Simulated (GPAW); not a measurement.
Entries from a set of simulations; values are calculated unless marked as measured.

```cif
data_sisb9
_symmetry_space_group_name_H-M 'P 1'
_symmetry_Int_Tables_number 1
_cell_length_a 9.0000
_cell_length_b 9.0000
_cell_length_c 24.7500
_cell_angle_alpha 90.000
_cell_angle_beta 90.000
_cell_angle_gamma 90.000
_cell_volume 2004.75
loop_
_atom_site_label
_atom_site_type_symbol
_atom_site_fract_x
_atom_site_fract_y
_atom_site_fract_z
_atom_site_occupancy
Sb1 Sb 0.50000 0.50000 0.05556 1
Sb2 Sb 0.50000 0.50000 0.16667 1
Sb3 Sb 0.50000 0.50000 0.27778 1
Sb4 Sb 0.50000 0.50000 0.38889 1
Sb5 Sb 0.50000 0.50000 0.50000 1
Si6 Si 0.76239 0.50000 0.50000 1
Sb7 Sb 0.50000 0.50000 0.61111 1
Sb8 Sb 0.50000 0.50000 0.72222 1
Sb9 Sb 0.50000 0.50000 0.83333 1
Sb10 Sb 0.50000 0.50000 0.94444 1
_calc_subject 'Ballistic transport through a Sb chain with a Si atom on top of one atom, cheap and dear'
_calc_method 'GPAW LCAO, PAW setups; Landauer transmission from Green's functions with principal layers (ASE), zero bias (and 1 further level or step)'
_calc_program 'GPAW 26.7.0'
_calc_settings_of_one_run 'DZP basis, PBE, grid spacing 0.2 Å, smearing width 0.1 eV, energies (-2, 2, 0.05) eV, broadening 0.0001 eV, 1×1×3 SCF mesh, 20 k-points along the leads, period 5.5 Å, temperature 300 K, bias (0.1, 0.2, 0.5, 1, 1.5, 2) V'
_calc_cost '6 runs, 2.2 min in all on 1 thread of Arm Neoverse V2, shared host (the runs of this entry)'
_calc_notes 'The geometry was built from estimated bond lengths and not relaxed, so the numbers describe this model structure. The run had no spin polarisation, so a magnetic state, which chains and small molecules with open shells often have, wasn’t tested. Spin-orbit coupling is left out, which matters for the heavy atoms here. The currents use the zero-bias T(E) throughout, which holds only while the bias is small against the distance to the nearest feature.'
_calc_conductance '2.63 G₀'
_calc_transmission_at_the_fermi_level_mean_of_the_spins '2.63'
_calc_thermopower 'about 0 (under 1.5 μV/K)'
```

[Logs are printed without paths, hosts, clocks, repeated set-up lines and the standing remarks that a program may print on its own settings, such as how far it seeks lower states.]

[Hosts, paths, dates, database ids (printed as entryN), source tags and the programs' standing remarks are cut or masked in the printed files.]
